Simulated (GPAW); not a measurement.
# An In chain with one bond drawn out by 1.4 Å: converging a transmission, part 3 of 3

Aim: the cheapest settings that leave the conductance of an In chain with one bond drawn out by 1.4 Å unchanged.

GPAW 26.7.0; GPAW LCAO, PAW setups; Landauer transmission from Green's functions with principal layers (ASE), zero bias.

So far, conductance (G₀): step 2 (the reference run) 0.967; step 12 (grid spacing 0.3 Å) 0.970; step 13 (grid spacing 0.26 Å) 0.969; step 14 (grid spacing 0.22 Å) 0.967; step 15 (grid spacing 0.16 Å) 0.967.

## Step 18: Varying the smearing: width = 0.01

Smearing helps the SCF of a metal converge, but it blurs occupations at band edges near the Fermi level.

This step: GPAW LCAO, PAW setups; Landauer transmission from Green's functions with principal layers (ASE), zero bias (GPAW 26.7.0).

Input file run.py:

```python
import json
import numpy as np
from ase import Atoms
from ase.transport.calculators import TransportCalculator
from gpaw import GPAW, FermiDirac
from gpaw.lcao.tools import get_lcao_hamiltonian
from scipy.linalg import eigh

# The junction with lead layers at both ends, along the third cell vector
device = Atoms(
    ['In', 'In', 'In', 'In', 'In', 'In', 'In', 'In', 'In', 'In'],
    positions=[
        [4.50000, 4.50000, 1.47500],
        [4.50000, 4.50000, 4.42500],
        [4.50000, 4.50000, 7.37500],
        [4.50000, 4.50000, 10.32500],
        [4.50000, 4.50000, 13.27500],
        [4.50000, 4.50000, 17.62500],
        [4.50000, 4.50000, 20.57500],
        [4.50000, 4.50000, 23.52500],
        [4.50000, 4.50000, 26.47500],
        [4.50000, 4.50000, 29.42500]],
    cell=[[9.0, 0.0, 0.0], [0.0, 9.0, 0.0], [0.0, 0.0, 30.9]],
    pbc=True)

# One principal layer of the lead: the first 3 atoms of the device
lead = Atoms(
    ['In', 'In', 'In'],
    positions=[
        [4.50000, 4.50000, 1.47500],
        [4.50000, 4.50000, 4.42500],
        [4.50000, 4.50000, 7.37500]],
    cell=[[9.0, 0.0, 0.0], [0.0, 9.0, 0.0], [0.0, 0.0, 8.85]],
    pbc=True)

settings = dict(mode='lcao', basis='szp(dzp)', xc='PBE', h=0.2,
                occupations=FermiDirac(0.01), maxiter=250,
                mixer=dict(beta=0.1, nmaxold=8, weight=100.0),
                convergence=dict(density=0.0001))
energies = np.arange(-2, 2 + 1e-9, 0.05)
eta = 0.0001
n1, n2 = 1, 1
# k and -k transmit alike, so half of the mesh across the current serves
mesh = [(i, j) for i in range(n1) for j in range(n2) if (i, j) <= (-i % n1, -j % n2)]
weights = np.array([1 if (i, j) == (-i % n1, -j % n2) else 2 for i, j in mesh]) / (n1 * n2)

# [... helper functions left out ...]
fermi_lead = ground_state(lead, (1, 1, 13), 'lead.txt')
fermi_device = ground_state(device, (1, 1, 3), 'device.txt')
# [... loop over the mesh left out, but for ...]
        # Shift the lead onto the potential of the device's first layer
        shift = ((H[:, 0, 0] - H0[:, 0, 0]) / S0[0, 0]).real.mean()
# [...]
kT = 8.617333e-5 * 500
bias = [0.1, 0.2, 0.5, 1.0, 1.5, 2.0]
# [... integrals and printing left out ...]
```

The run is started by

```bash
OMP_NUM_THREADS=1 OPENBLAS_NUM_THREADS=1 python run.py
```

The program printed:

```text
basis functions: device 140, principal layer 42
Fermi level: lead -2.3888 eV, device -2.3403 eV; lead shifted by -0.0282 eV
largest coupling past the next layer 1.86e-06 eV, largest misfit of the first layer 0.103 eV
  E-E_F (eV)   T (one spin)  [channel counts left out]
    -2.000    3.2125e-09
    -1.950    1.2089e-09
    -1.900    6.4581e-10
    -1.850    4.2328e-10
    -1.800    3.2019e-10
    -1.750    2.7101e-10
    -1.700    2.5236e-10
    -1.650    2.5626e-10
    -1.600    2.8284e-10
    -1.550    3.3991e-10
    -1.500    4.4799e-10
    -1.450    6.5723e-10
    -1.400    1.1038e-09
    -1.350    2.2432e-09
    -1.300    6.2802e-09
    -1.250    3.8218e-08
[...]
1.650    1.0046e+00
     1.700    1.0030e+00
     1.750    1.0003e+00
     1.800    9.9643e-01
     1.850    9.9170e-01
     1.900    9.8529e-01
     1.950    9.7856e-01
     2.000    9.7093e-01
conductance at 500 K: 1.1436 G0 a cell; thermopower -17.74 uV/K
current from the zero-bias T(E) at 0.1 V: 8.6983 uA
current from the zero-bias T(E) at 0.2 V: 16.586 uA
current from the zero-bias T(E) at 0.5 V: 34.999 uA
current from the zero-bias T(E) at 1.0 V: 60.629 uA
current from the zero-bias T(E) at 1.5 V: 85.84 uA
current from the zero-bias T(E) at 2.0 V: 110.78 uA
```

The job ended after 40 s (1 thread of Arm Neoverse V2, shared host; peak memory 1 GiB).

This step gave:

```
conductance                                 : 1.144 G₀
largest misfit of the first principal layer : 0.1031 eV
shift that aligns the lead                  : -0.02818 eV
transmission at the Fermi level (one spin)  : 1.419
```

One spin. Table of transmission, zone mean by energy, zero at the Fermi level:

```csv
energy (eV),"transmission, zone mean"
-2.000,3.2e-9
-1.800,3.2e-10
-1.600,2.8e-10
-1.400,1.1e-9
-1.200,0.0561
-1.000,0.337
-0.800,0.413
-0.600,0.450
-0.400,0.473
-0.200,0.488
0.000,1.42
0.200,0.905
0.400,0.827
0.600,0.851
0.800,0.890
1.000,0.931
1.200,0.968
1.400,0.995
1.600,1.01
1.800,0.996
2.000,0.971
```

Not self-consistent under bias; the bias window is split evenly. The current through one cell, from the zero-bias transmission by bias:

```csv
bias (V),"current through one cell, from the zero-bias transmission (μA)"
0.100,8.70
0.200,16.6
0.500,35.0
1.000,60.6
1.500,85.8
2.000,111
```

The conductance, 1.14 G₀, lies 18 % above that of the base run.

## Step 19: Varying the smearing: width = 0.03

run.py, as its differences from that of step 18:

```diff
@@ -36,3 +36,3 @@
 settings = dict(mode='lcao', basis='szp(dzp)', xc='PBE', h=0.2,
-                occupations=FermiDirac(0.01), maxiter=250,
+                occupations=FermiDirac(0.03), maxiter=250,
                 mixer=dict(beta=0.1, nmaxold=8, weight=100.0),
```

The program printed:

```text
basis functions: device 140, principal layer 42
Fermi level: lead -2.3724 eV, device -2.3259 eV; lead shifted by -0.0246 eV
largest coupling past the next layer 1.86e-06 eV, largest misfit of the first layer 0.106 eV
  E-E_F (eV)   T (one spin)  [channel counts left out]
    -2.000    2.4129e-09
    -1.950    1.0139e-09
    -1.900    5.7468e-10
    -1.850    3.9185e-10
    -1.800    3.0543e-10
    -1.750    2.6501e-10
    -1.700    2.5226e-10
    -1.650    2.6152e-10
    -1.600    2.9471e-10
    -1.550    3.6204e-10
    -1.500    4.8917e-10
    -1.450    7.3970e-10
    -1.400    1.2938e-09
    -1.350    2.7996e-09
    -1.300    8.8631e-09
    -1.250    8.5346e-08
[...]
1.650    1.0012e+00
     1.700    9.9914e-01
     1.750    9.9593e-01
     1.800    9.9168e-01
     1.850    9.8743e-01
     1.900    9.7979e-01
     1.950    9.7275e-01
     2.000    9.6489e-01
conductance at 500 K: 1.181 G0 a cell; thermopower -12.98 uV/K
current from the zero-bias T(E) at 0.1 V: 8.984 uA
current from the zero-bias T(E) at 0.2 V: 17.122 uA
current from the zero-bias T(E) at 0.5 V: 35.856 uA
current from the zero-bias T(E) at 1.0 V: 61.625 uA
current from the zero-bias T(E) at 1.5 V: 86.98 uA
current from the zero-bias T(E) at 2.0 V: 112.09 uA
```

The job ended after 36 s (1 thread; peak memory 1 GiB).

This step gave:

```
conductance                                 : 1.181 G₀
largest misfit of the first principal layer : 0.1059 eV
shift that aligns the lead                  : -0.02461 eV
transmission at the Fermi level (one spin)  : 1.438
```

One spin. Transmission, zone mean against energy, zero at the Fermi level:

energy (eV), transmission, zone mean and a bar:
```
    -2.00       0.00 
    -1.85       0.00 
    -1.70       0.00 
    -1.60       0.00 
    -1.45       0.00 
    -1.30       0.00 
    -1.15       0.20 ####
    -1.05       0.31 #######
    -0.90       0.39 ########
    -0.75       0.43 #########
    -0.60       0.45 #########
    -0.50       0.47 ##########
    -0.35       0.48 ##########
    -0.20       0.49 ##########
    -0.05       1.27 ###########################
     0.00       1.44 ##############################
     0.05       1.28 ###########################
     0.20       0.91 ###################
     0.35       0.83 #################
     0.50       0.84 ##################
     0.60       0.86 ##################
     0.75       0.88 ##################
     0.90       0.91 ###################
     1.05       0.94 ####################
     1.15       0.96 ####################
     1.30       0.98 #####################
     1.45       1.00 #####################
     1.60       1.00 #####################
     1.70       1.00 #####################
     1.85       0.99 #####################
     2.00       0.96 ####################
```

Not self-consistent under bias; the bias window is split evenly. Table of current through one cell, from the zero-bias transmission by bias:

```csv
bias (V),"current through one cell, from the zero-bias transmission (μA)"
0.100,8.98
0.200,17.1
0.500,35.9
1.000,61.6
1.500,87.0
2.000,112
```

The conductance, 1.18 G₀, lies 22 % above that of the base run.

## Step 20: Varying the smearing: width = 0.2

run.py, as its differences from that of step 19:

```diff
@@ -36,3 +36,3 @@
 settings = dict(mode='lcao', basis='szp(dzp)', xc='PBE', h=0.2,
-                occupations=FermiDirac(0.03), maxiter=250,
+                occupations=FermiDirac(0.2), maxiter=250,
                 mixer=dict(beta=0.1, nmaxold=8, weight=100.0),
```

The program printed:

```text
basis functions: device 140, principal layer 42
Fermi level: lead -2.3547 eV, device -2.3194 eV; lead shifted by 0.0049 eV
largest coupling past the next layer 1.86e-06 eV, largest misfit of the first layer 0.033 eV
  E-E_F (eV)   T (one spin)  [channel counts left out]
    -2.000    2.4372e-09
    -1.950    1.0097e-09
    -1.900    5.7026e-10
[...]
1.950    9.9021e-01
     2.000    9.8651e-01
conductance at 500 K: 0.80448 G0 a cell; thermopower -15.7 uV/K
current from the zero-bias T(E) at 0.1 V: 6.2075 uA
current from the zero-bias T(E) at 0.2 V: 12.269 uA
current from the zero-bias T(E) at 0.5 V: 29.005 uA
current from the zero-bias T(E) at 1.0 V: 54.72 uA
current from the zero-bias T(E) at 1.5 V: 80.215 uA
current from the zero-bias T(E) at 2.0 V: 105.34 uA
```

Run time: 31 s. Hardware: 1 thread; peak memory 1 GiB.

The conductance, 0.804 G₀, lies 17 % below that of the base run.

## Step 21: Varying the smearing: width = 0.4

run.py, as its differences from that of step 20:

```diff
@@ -36,3 +36,3 @@
 settings = dict(mode='lcao', basis='szp(dzp)', xc='PBE', h=0.2,
-                occupations=FermiDirac(0.2), maxiter=250,
+                occupations=FermiDirac(0.4), maxiter=250,
                 mixer=dict(beta=0.1, nmaxold=8, weight=100.0),
```

The program printed:

```text
basis functions: device 140, principal layer 42
Fermi level: lead -2.4435 eV, device -2.4279 eV; lead shifted by 0.0019 eV
largest coupling past the next layer 1.86e-06 eV, largest misfit of the first layer 0.010 eV
  E-E_F (eV)   T (one spin)  [channel counts left out]
    -2.000    5.2371e-08
    -1.950    4.2580e-09
    -1.900    1.4147e-09
[...]
1.950    1.0308e+00
     2.000    1.0290e+00
conductance at 500 K: 0.59346 G0 a cell; thermopower -19.59 uV/K
current from the zero-bias T(E) at 0.1 V: 4.5909 uA
current from the zero-bias T(E) at 0.2 V: 9.151 uA
current from the zero-bias T(E) at 0.5 V: 22.847 uA
current from the zero-bias T(E) at 1.0 V: 46.361 uA
current from the zero-bias T(E) at 1.5 V: 70.406 uA
current from the zero-bias T(E) at 2.0 V: 94.199 uA
```

Wall time 29 s (1 thread); peak memory 1 GiB.

One spin. Transmission, zone mean against energy, zero at the Fermi level:

```csv
energy (eV),"transmission, zone mean"
-2.00,5.2e-8
-1.85,7.1e-10
-1.70,2.8e-10
-1.60,2.6e-10
-1.45,4.3e-10
-1.30,2.1e-9
-1.15,0.0428
-1.05,0.245
-0.90,0.341
-0.75,0.382
-0.60,0.406
-0.50,0.418
-0.35,0.433
-0.20,0.445
-0.05,0.539
0.00,0.609
0.05,0.655
0.20,0.735
0.35,0.780
0.50,0.815
0.60,0.836
0.75,0.867
0.90,0.897
1.05,0.925
1.15,0.942
1.30,0.968
1.45,0.990
1.60,1.01
1.70,1.02
1.85,1.03
2.00,1.03
```

The conductance, 0.593 G₀, lies 39 % below that of the base run.

## Step 22: Convergence in the smearing

The runs and the base run on one axis.

This step: convergence of the conductance (GPAW 26.7.0).

Table of conductance by smearing:

```csv
smearing (eV),conductance (G₀)
0.010,1.14
0.030,1.18
0.100,0.967
0.200,0.804
0.400,0.593
```

## Step 23: Summary of results

```json
{
  "conductance at the base settings": "0.967 G₀",
  "range over the k-points along the lead (2 to 30)": "0.920 to 0.980 G₀",
  "range over the k-points along the junction cell (1 to 6)": "0.967 to 1.08 G₀",
  "range over the grid spacing (0.14 to 0.3 Å)": "0.967 to 0.970 G₀",
  "range over the smearing (0.01 to 0.4 eV)": "0.593 to 1.18 G₀"
}
```

What this shows: At the base settings the conductance, averaged at 500 K, is 0.967 G₀. In the k-points along the lead, 8 already gives the conductance within 3 % of the finest value tried; currents at finite bias may need more. In the k-points along the junction cell, 2 already gives the conductance within 3 % of the finest value tried; currents at finite bias may need more. In the grid spacing, no value tried moves the conductance by 3 %. The smearing of the SCF moves the conductance between 0.593 and 1.18 G₀; a narrow width also needs more k-points. T is read at the junction's Fermi level after the lead is aligned to it, so the test of the lead's mesh is blind to a shift of the lead's own level. Over the ranges tried, the smearing moves it most, counted as a ratio. The geometry was built from estimated bond lengths and not relaxed, so the numbers describe this model structure. Spin-orbit coupling is left out, which matters for the heavy atoms here. An evenly spaced straight chain is an idealisation: free chains tend to dimerise, zigzag or, where a band edge lies near the Fermi level, turn magnetic. The currents use the zero-bias T(E) throughout, which holds only while the bias is small against the distance to the nearest feature. Within about eight thermal energies of the Fermi level ln T(E) bends sharply from one computed energy to the next, or the lead's channel count changes, so the thermal averages, above all the thermopower, rest on an interpolation that may be rough.

[Logs are printed without paths, hosts, clocks, repeated set-up lines and the standing remarks that a program may print on its own settings, such as how far it seeks lower states.]

[Hosts, paths, dates, database ids (printed as entryN), source tags and the programs' standing remarks are cut or masked in the printed files.]
